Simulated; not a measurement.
Consider FeSe2 (1T sheet).

The cell holds 3 atoms: 1 Fe and 2 Se. Its edges and angles: a = 3.345 Å, b = 3.345 Å, c = 29.711 Å, α = 90.0°, β = 90.0°, γ = 120.0°. Vacuum lies along c.

```xyz
3
Lattice="0.0000 -2.3652 2.3652 2.3652 0.0000 -2.3652 17.1539 17.1539 17.1539" Properties=species:S:1:pos:R:3
Fe    5.4720    5.4720    5.4720
Se    7.8558    5.4905    5.4905
Se    5.4536    3.0883    5.4536
```

The structure was relaxed with PBE. The structure was generated from a model, not taken from a measurement. The runs that relaxed it are not among those shown. The program's search for lower electronic states was switched off, so nothing shows that the state found is the lowest. PAW set soft_2, made with PBE.

A constrained-RPA run (non-magnetic PBE; Fe d + anion p, bands v8 to c3, 6×6×1 mesh, medium accuracy) builds 11 functions on bands 9.0 eV wide, with 16.0 electrons in the window. The bare on-site interaction is 22.4 eV and the bare J 0.77 eV.

**Question.** What U and J survive the screening?

On the Fe d shell, U = 8.75 eV (39 % of the bare value), U′ = 7.49 eV, J = 0.63 eV.

The parent state is non-magnetic and the interaction static (zero frequency); U depends on the window and the orbitals, so it belongs to this model alone. A window that holds the anion p bands defines a model with explicit ligands; its U belongs to that model and is not the U of DFT+U.

Measured cost: 6.7 min on 8 threads of Arm Neoverse V2, shared host (SCF and constrained RPA, PBE, FeSe2, 3 atoms, k-mesh 12×12×1, cutoff 420 eV, screening k-mesh 6×6×1).

[Paths, hosts, dates, memory and timing lines, banners, echoed tables and standing remarks are left out of the program output.]

[Logs are printed without paths, hosts, clocks, repeated set-up lines and the standing remarks that a program may print on its own settings, such as how far it seeks lower states.]

[Runs of the session that timed out or met a known fault of the program may be left out.]

[Hosts, paths, dates, database ids (printed as entryN), source tags and the programs' standing remarks are cut or masked in the printed files.]
